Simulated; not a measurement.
**Cr2C(OH)2 MXene monolayer in a perpendicular field**

Aim: how the Cr2C(OH)2 MXene monolayer screens a field along its normal, and what the field does to its bands. A positive field points along +c.

Main program and level: unnamed code; plane-wave DFT, PBEsol+U-D3(BJ), built-in PAW (set soft_1); PAW set soft_1.

This is a report of a sequence of runs, with most program output left out.

In doubt: warnings of the run leave room for a lower electronic state, so energies may not be the lowest and differences between runs may mislead.

### Step 1. Starting point

The cell holds 7 atoms: 2 H, 2 O, 2 Cr and 1 C. Cell: a = 2.836 Å, b = 2.836 Å, c = 43.369 Å, α = 90.0°, β = 90.0°, γ = 120.0°. Vacuum lies along c.

### Step 2. Relaxation

The starting cell is a guess, so the in-plane lattice and the atoms are relaxed first, with the slab cut off from its images along the normal.

The input, input.yaml:

```yaml
crystal:
  lattice:
    - [2.835976, 0.0, 0.0]
    - [-1.417988, 2.4560272605, 0.0]
    - [0.0, 0.0, 43.3687888473]
  atoms:
    - { symbol: H, position: [0.3333333333, 0.6666666667, 0.4288798579] }
    - { symbol: O, position: [0.3333333333, 0.6666666667, 0.4514767537] }
    - { symbol: Cr, position: [0.6666666667, 0.3333333333, 0.4741980212], spin: 2.0 }
    - { symbol: C, position: [0.0, 0.0, 0.5] }
    - { symbol: Cr, position: [0.3333333333, 0.6666666667, 0.5258019788], spin: 2.0 }
    - { symbol: O, position: [0.6666666667, 0.3333333333, 0.5485232463] }
    - { symbol: H, position: [0.6666666667, 0.3333333333, 0.5711201421] }
  periodic: [true, true, false]
magnetization:
  spin_polarized: true
kpoints:
  mp_grid: { grid: [12, 12, 1] }
hamiltonian:
  xc: pbesol
  dispersion: d3bj
  hubbard: { sites: [{ species: Cr, l: d, u_eff: 3.0 }] }
  pseudopotentials: { kind: paw, paw: { folder: soft_1 }, xc_functional: pbe }
scf:
  occupations: { method: fermi_dirac, width: 0.05 }
  convergence: { dr2_threshold: 1.0e-09 }
relax:
  f_tol: 0.004
  max_steps: 90
  cell: {}
output:
  write_potential: true
  write_density: true
  volumetric_format: npy
```

Started as:

```bash
> dft run input.yaml --threads 4 --pin off --max-ram 6144MiB --backend cpu --events-out ev --progress --plain --runs-dir out
```

Elapsed: 2.2 min, on 4 threads of Arm Neoverse V1, shared host; peak memory 1.1 GiB.

Relaxation path:

```csv
step,energy less that of the first step (eV),largest force component (eV/Å),volume (Å³)
1,0.0000,3.5457,302.07
2,-1.1548,2.0251,319.91
3,-1.5933,0.6363,341.75
4,-1.6228,0.1329,345.70
5,-1.6238,0.0936,346.12
6,-1.6241,0.0023,346.26
7*,-1.6817,0.0067,346.26
8,-1.6837,0.0184,349.35
9,-1.6834,0.0014,350.40
10*,-1.6857,0.0010,350.40
10*,-1.6857,0.0010,350.40
```

Relaxation steps marked * repeat the geometry before them on a plane-wave basis chosen anew for their cell, so energy and pressure can jump there.

The run keeps the 12 symmetry operations that it works with, so distortions that break them were not tested.

```csv
cell as run,before,after,change
a (Å),2.836,3.054,+7.7 %
b (Å),2.836,3.054,+7.7 %
```

The atoms that moved most (Å, along periodic axes as changes of fractional coordinates times the final cell, across vacuum about the mean position):

```csv
atom,dx,dy,dz,length
O6,0.000,0.000,0.187,0.187
O2,0.000,0.000,-0.187,0.187
H7,0.000,0.000,0.178,0.178
H1,0.000,0.000,-0.178,0.178
Cr5,0.000,0.000,0.040,0.040
Cr3,0.000,0.000,-0.040,0.040
```

This step gave:

* energy at zero smearing: -8094.2952 eV
* total moment: 5.998 μB
* site moments: 0.004271, -0.007453, 2.624, -0.3021, 2.624, -0.007453, 0.004271 μB

Site moment by atom:

```csv
atom,site moment (μB)
H1,0.00
O2,-0.01
Cr3,2.62
C4,-0.30
Cr5,2.62
O6,-0.01
H7,0.00
```

The lattice constant a goes from 2.836 to 3.054 Å.

### Step 3. Single point, field 0

A sawtooth potential applies the field, turning back in the middle of the vacuum. With the dipole correction the typed value is the field outside the slab. The induced dipole is small, so the SCF threshold is tight.

The cell differs from the one that the last finished run ended in (c 43.369 → 24.524 Å).

The input, input.yaml:

```yaml
crystal:
  lattice:
    - [3.0544327921, 0.0, 0.0]
    - [-1.527216396, 2.6452163921, 0.0]
    - [0.0, 0.0, 24.524149006]
  atoms:
    - { symbol: H, position: [0.3333333333, 0.6666666667, 0.3669852111] }
    - { symbol: O, position: [0.3333333333, 0.6666666667, 0.4065632221], spin: -0.01 }
    - { symbol: Cr, position: [0.6666666667, 0.3333333333, 0.4527475961], spin: 2.62 }
    - { symbol: C, position: [0.0, 0.0, 0.5], spin: -0.3 }
    - { symbol: Cr, position: [0.3333333333, 0.6666666667, 0.5472524039], spin: 2.62 }
    - { symbol: O, position: [0.6666666667, 0.3333333333, 0.5934367779], spin: -0.01 }
    - { symbol: H, position: [0.6666666667, 0.3333333333, 0.6330147889] }
magnetization:
  spin_polarized: true
kpoints:
  mp_grid: { grid: [18, 18, 1] }
  band_path:
    path: [[0, 0, 0], [0.5, 0, 0], [0.33333333, 0.33333333, 0], [0, 0, 0]]
    npoints: 16
hamiltonian:
  xc: pbesol
  dispersion: d3bj
  hubbard: { sites: [{ species: Cr, l: d, u_eff: 3.0 }] }
  pseudopotentials: { kind: paw, paw: { folder: soft_1 }, xc_functional: pbe }
scf:
  occupations: { method: fermi_dirac, width: 0.02585 }
  convergence: { dr2_threshold: 1.0e-10 }
efield:
  axis: 3
  dipole_correction: true
  ramp_position: 0.97
  ramp_width: 0.06
  amplitude: 0
output:
  dos: { projected: true, e_range: [-6, 5] }
  bader: true
  write_potential: true
  write_density: true
  volumetric_format: npy
  elf: true
```

Elapsed: 62 s, on 4 threads; peak memory 0.92 GiB.

This step gave:

* energy at zero smearing: -8094.2966 eV
* total moment: 6.000 μB
* site moments: 0.004280, -0.007539, 2.625, -0.3024, 2.625, -0.007539, 0.004280 μB
* work function, upper face: 1.551 eV
* dipole along the normal: 1.12e-6 e·Å

Running mean over a fixed 2.6 Å (it still follows the layers) of the planar mean; the ramp of the sawtooth is left out. Table of electron's electrostatic potential energy less the Fermi level by z:

z (Å), electron's electrostatic potential energy less the Fermi level (eV) and a bar from the least value:
```
      3.0       1.55 ##############################
      3.5       1.55 ##############################
      4.0       1.55 ##############################
      4.5       1.54 ##############################
      5.0       1.54 ##############################
      5.5       1.52 ##############################
      6.0       1.50 ##############################
      6.5       1.46 ##############################
      7.0       1.37 #############################
      7.5       1.12 #############################
      8.0       0.66 ###########################
      8.5      -0.11 #########################
      9.0      -1.59 #####################
      9.5      -3.49 ################
     10.0      -5.57 ##########
     10.5      -7.13 #####
     11.0      -8.30 ##
     11.5      -8.68 #
     12.0      -8.88 
     12.5      -8.88 
     13.0      -8.69 #
     13.5      -8.34 ##
     14.0      -7.19 #####
     14.5      -5.66 #########
     15.0      -3.59 ###############
     15.5      -1.68 #####################
     16.0      -0.17 #########################
     16.5       0.64 ###########################
     17.0       1.10 #############################
     17.5       1.36 #############################
     18.0       1.45 ##############################
     18.5       1.50 ##############################
     19.0       1.52 ##############################
     19.5       1.54 ##############################
     20.0       1.54 ##############################
     20.5       1.55 ##############################
     21.0       1.55 ##############################
     21.5       1.55 ##############################
```

The density of states has structure finer than the step of the table below, so its rows give means over 0.2 eV, whole bins alone (the curve runs from -6 to 1.99 eV). Peaks (eV: height): total -5.26: 7.65, -4.87: 15.6, -4.13: 4.79, -3.88: 10.6, -2.31: 14.8, -1.95: 9.14, -1.07: 5.81; up -5.26: 6.14, -4.87: 10.7, -4.29: 3.59, -4.13: 4.19, -3.88: 9.66, -1.95: 8.02, -1.07: 5.56; down -4.84: 5.62, -2.31: 13.0.

Table of density of states by energy, zero at the Fermi level; means over each step; values in states/eV a cell:

```csv
energy (eV),total,up,down
-5.8,2.22,1.30,0.923
-5.6,2.89,1.73,1.15
-5.4,4.62,3.29,1.32
-5.2,5.08,3.42,1.66
-5.0,4.20,1.70,2.50
-4.8,7.83,3.11,4.72
-4.6,2.28,0.983,1.30
-4.4,1.50,1.50,0
-4.2,2.55,2.29,0.260
-4.0,2.16,1.39,0.773
-3.8,4.43,3.29,1.14
-3.6,1.41,0.719,0.690
-3.4,1.16,0.741,0.423
-3.2,1.97,1.50,0.468
-3.0,2.06,1.57,0.490
-2.8,1.49,0.864,0.630
-2.6,1.68,0.703,0.978
-2.4,6.22,2.09,4.13
-2.2,3.53,1.84,1.69
-2.0,5.16,4.19,0.975
-1.8,3.03,2.02,1.01
-1.6,2.11,1.50,0.612
-1.4,2.24,1.78,0.462
-1.2,3.10,2.73,0.372
-1.0,3.24,3.14,0.103
-0.8,1.46,1.46,0
-0.6,0.366,0.366,0
-0.4,2.54,2.54,0
-0.2,1.83,1.83,0
0.0,0.491,0.491,0
0.2,0.948,0.829,0.120
0.4,1.98,1.58,0.403
0.6,2.27,1.81,0.467
0.8,1.86,1.36,0.498
1.0,1.84,0.880,0.965
1.2,1.99,0.783,1.21
1.4,1.74,0.868,0.870
1.6,1.64,0.847,0.789
1.8,2.11,0.990,1.12
```

Projected DOS per atom over height of the atomic layer and energy from the Fermi level. Layers: H O Cr C Cr O H from below.

Ten even steps from '_' (0.00 states/eV) to '@' (1.82 states/eV), each cell a mean:
```
____::..::____
____..__..____
____::__::____
____::__::____
____::__::____
______________
____--::--____
____......____
__..++--++..__
____==::==____
____##--##____
____######____
____==++==____
____--::--____
____--::--____
____::==::____
__..======..__
____--..--____
__@@==--==@@__
__@@::..::@@__
__%%::..::%%__
__==..__..==__
```
Columns: height of the atomic layer (Å) from 9 to 15.5 (not evenly spaced); rows upwards: energy from the Fermi level (eV) from -5.96 to 1.96.

Projected DOS per atom, spin up over height of the atomic layer and energy from the Fermi level. Layers: H O Cr C Cr O H from below.

Ten even steps from '0' (0.00 states/eV) to '9' (1.14 states/eV), each cell a mean:
```
0011100
0000000
0010100
0040400
0140410
0010100
0164610
0021200
0184810
0051500
0091900
0080800
0040400
0041400
0040400
0031300
0163610
0052500
0245420
0731370
0831380
0310130
```
Columns: height of the atomic layer (Å) from 9 to 15.5 (not evenly spaced); rows upwards: energy from the Fermi level (eV) from -5.96 to 1.96.

Projected DOS per atom, spin down over height of the atomic layer and energy from the Fermi level. Layers: H O Cr C Cr O H from below.

Values in states/eV, 22 rows by 7 columns, each cell a mean:
```
0.06 0.03 0.31 0.02 0.31 0.03 0.06
0.07 0.03 0.23 0.01 0.23 0.03 0.07
0.10 0.04 0.30 0.01 0.30 0.04 0.10
0.08 0.03 0.04 0.01 0.04 0.03 0.08
0.06 0.02 0.01 0.01 0.01 0.02 0.06
0.00 0.00 0.00 0.00 0.00 0.00 0.00
0.00 0.00 0.00 0.00 0.00 0.00 0.00
0.00 0.00 0.00 0.00 0.00 0.00 0.00
0.00 0.02 0.04 0.12 0.04 0.02 0.00
0.00 0.02 0.09 0.27 0.09 0.02 0.00
0.00 0.03 0.17 0.56 0.17 0.03 0.00
0.00 0.09 0.35 1.35 0.35 0.09 0.00
0.01 0.07 0.24 0.95 0.24 0.07 0.01
0.00 0.01 0.09 0.34 0.09 0.01 0.00
0.00 0.01 0.07 0.29 0.07 0.01 0.00
0.00 0.04 0.11 0.56 0.11 0.04 0.00
0.00 0.04 0.08 0.50 0.08 0.04 0.00
0.00 0.05 0.01 0.02 0.01 0.05 0.00
0.00 1.45 0.20 0.04 0.20 1.45 0.00
0.00 0.92 0.10 0.05 0.10 0.92 0.00
0.00 0.55 0.06 0.05 0.06 0.55 0.00
0.00 0.42 0.06 0.05 0.06 0.42 0.00
```
Columns: height of the atomic layer (Å) from 9 to 15.5 (not evenly spaced); rows upwards: energy from the Fermi level (eV) from -5.96 to 1.96.

Deep bands are left out, so band numbers here count from the lowest band kept and differ from the log's. The electronic bands at the labelled points (eV, zero at the Fermi level; # counts the bands kept):

```csv
point,up #13,up #14,up #15,up #16,down #6,down #7,down #8,down #9
Γ,-0.41,-0.02,0.41,0.41,-1.01,-1.01,0.13,0.35
halfway,-0.44,0.53,0.84,1.33,-2.31,-1.56,1.14,1.33
M,-0.14,0.71,1.91,2.79,-2.30,-1.86,0.86,3.27
halfway,-0.30,0.94,2.03,3.17,-2.63,-2.35,1.68,3.15
K,-0.68,1.79,1.79,2.35,-3.50,-2.39,2.90,2.90
halfway,-0.32,0.24,1.35,1.85,-2.36,-1.96,1.45,1.67
Γ,-0.41,-0.02,0.41,0.41,-1.01,-1.01,0.13,0.35
```

Spin density in the ca plane at fractional y = 0.333, with atoms of Cr and O and H within 0.2 Å of it.

Ten even steps from '0' (0.0 e/Å³) to '9' (4.0 e/Å³), each cell a mean:
```
00000000000100000000000000000000000000000000
00000000002531000000000000000000000000000000
00000000014962000000000000000000000000000000
00000000002431000000000000000000000000000000
00000000000100000000000000000000000000000000
00000000000000000000000000000000000000000000
00000000000000000000000000000000000000000000
00000000000000000000000000000000000000000000
```
Columns run along c (16.0 Å, from fractional 0.29 to 0.94 of the cell), rows up along a (3.1 Å). Atoms in or near the plane, at fractional coordinates: Cr at (0.45, 0.67), O at (0.59, 0.67), H at (0.63, 0.67).

ELF of down spins in the ca plane at fractional y = 0.333, with atoms of Cr and O and H within 0.2 Å of it. It is the smooth field of the valence electrons, not physical close to the nuclei.

Ten even steps from '0' (0.00) to '9' (0.97), each cell a mean:
```
00000012211322453015886553100000000000000000
00000000017873121037767997400000000000000000
00000000028984000047538999510000000000000000
00000000016872121037877887300000000000000000
00000013311212453004776442100000000000000000
00001235651036774100232100000000000000000000
00002345762157874100000000000000000000000000
00001235641025763100342100000000000000000000
```
Columns run along c (16.0 Å, from fractional 0.29 to 0.94 of the cell), rows up along a (3.1 Å). Atoms in or near the plane, at fractional coordinates: Cr at (0.45, 0.67), O at (0.59, 0.67), H at (0.63, 0.67).

ELF in the ca plane at fractional y = 0.333, with atoms of Cr and O and H within 0.2 Å of it. It is the smooth field of the valence electrons, not physical close to the nuclei.

Values, 5 rows by 16 columns, each cell a mean:
```
0.02 0.02 0.12 0.23 0.40 0.28 0.16 0.73 0.65 0.28 0.03 0.05 0.04 0.01 0.00 0.00
0.02 0.01 0.05 0.43 0.73 0.15 0.22 0.60 0.89 0.55 0.04 0.05 0.04 0.01 0.00 0.00
0.02 0.03 0.13 0.24 0.41 0.27 0.16 0.72 0.65 0.29 0.03 0.05 0.04 0.01 0.00 0.00
0.03 0.11 0.38 0.38 0.28 0.59 0.20 0.21 0.13 0.03 0.03 0.05 0.04 0.01 0.00 0.00
0.03 0.11 0.39 0.38 0.28 0.60 0.20 0.19 0.11 0.03 0.03 0.05 0.04 0.01 0.00 0.00
```
Columns run along c (16.0 Å, from fractional 0.29 to 0.94 of the cell), rows up along a (3.1 Å). Atoms in or near the plane, at fractional coordinates: Cr at (0.45, 0.67), O at (0.59, 0.67), H at (0.63, 0.67).

The work function of the upper face is 1.55 eV.

### Step 4. Single point, field 0.1 V/Å

Changes to input.yaml since step 3:

```diff
@@ -31,8 +31,6 @@
   dipole_correction: true
-  ramp_position: 0.97
-  ramp_width: 0.06
-  amplitude: 0
+  ramp_position: 0.9189
+  ramp_width: 0.1623
+  amplitude: 0.1
 output:
-  dos: { projected: true, e_range: [-6, 5] }
-  bader: true
   write_potential: true
@@ -40,2 +38 @@
   volumetric_format: npy
-  elf: true
```

Elapsed: 39 s, on 4 threads; peak memory 0.91 GiB.

The dipole is 0.0540 e·Å.

### Step 5. Atoms held, field -0.1 V/Å

Changes to input.yaml since step 4:

```diff
@@ -33,3 +33,3 @@
   ramp_width: 0.1623
-  amplitude: 0.1
+  amplitude: -0.1
 output:
```

Elapsed: 40 s, on 4 threads; peak memory 0.92 GiB; 2.6 min of CPU time.

The dipole is -0.0540 e·Å.

### Step 6. Single point, field 0.5 V/Å

Changes to input.yaml since step 5:

```diff
@@ -31,5 +31,5 @@
   dipole_correction: true
-  ramp_position: 0.9189
-  ramp_width: 0.1623
-  amplitude: -0.1
+  ramp_position: 0.8523
+  ramp_width: 0.2955
+  amplitude: 0.5
 output:
```

Wall time 39 s (4 threads); peak memory 0.92 GiB.

The dipole is 0.268 e·Å.

### Step 7. Single point, field -0.3 V/Å

Changes to input.yaml since step 6:

```diff
@@ -31,6 +31,8 @@
   dipole_correction: true
-  ramp_position: 0.8523
-  ramp_width: 0.2955
-  amplitude: 0.5
+  ramp_position: 0.9159
+  ramp_width: 0.1681
+  amplitude: -0.3
 output:
+  dos: { projected: true, e_range: [-6, 5] }
+  bader: true
   write_potential: true
@@ -38 +40,2 @@
   volumetric_format: npy
+  elf: true
```

The job ended after 60 s (4 threads; peak memory 0.92 GiB; 3.9 min of CPU time).

The dipole is -0.166 e·Å.

### Step 8. Response, atoms held

This step: plane-wave DFT, PBEsol+U-D3(BJ), built-in PAW (set soft_1); response to a field along the normal, atoms held; PAW set soft_1.

The dipoles give the slope, and the difference of two potentials shows where the field is screened.

Numbers from this step:

- equivalent conductor thickness p/(ε₀AE): 12.10 Å
- distance between the outer atoms: 6.524 Å

Dipole of the cell against applied field:

```csv
applied field (V/Å),dipole of the cell (e·Å)
-0.300,-0.166
-0.100,-0.0540
0.000,1.1e-6
0.100,0.0540
0.500,0.268
```

The total moment by applied field:

```csv
applied field (V/Å),total moment (μB)
-0.300,5.99
-0.100,6.00
0.000,6.00
0.100,6.00
0.500,5.98
```

Local field over the applied field, running mean. From the potentials at -0.1 and 0.1 V/Å; running mean over 2.5 Å. The local field over applied field by z:

```csv
z (Å),local field over applied field
4.5,0.931
5.0,0.889
5.5,0.826
6.0,0.732
6.5,0.601
7.0,0.433
7.5,0.242
8.0,0.0688
8.5,-0.0586
9.0,-0.134
9.5,-0.155
10.0,-0.136
10.5,-0.0990
11.0,-0.0632
11.5,-0.0354
12.0,-0.0230
12.5,-0.0228
13.0,-0.0345
13.5,-0.0615
14.0,-0.0972
14.5,-0.134
15.0,-0.155
15.5,-0.136
16.0,-0.0636
16.5,0.0614
17.0,0.233
17.5,0.424
18.0,0.594
18.5,0.727
19.0,0.822
19.5,0.887
20.0,0.930
```

[end of part 1 of 2]

[Logs are printed without paths, hosts, clocks, repeated set-up lines and the standing remarks that a program may print on its own settings, such as how far it seeks lower states.]

[Hosts, paths, dates, database ids (printed as entryN), source tags and the programs' standing remarks are cut or masked in the printed files.]

[Maps of the electrostatic potential energy from the program leave out the sawtooth potential of an applied field or a dipole correction, so their vacuum need not be flat; planar profiles and work functions include it.]

[The density of states shown here was stored with 400 of the rows of the run's finer table, so its peaks can read low, often by over a quarter, or be missed, and its means over a window can be off by a tenth or more.]
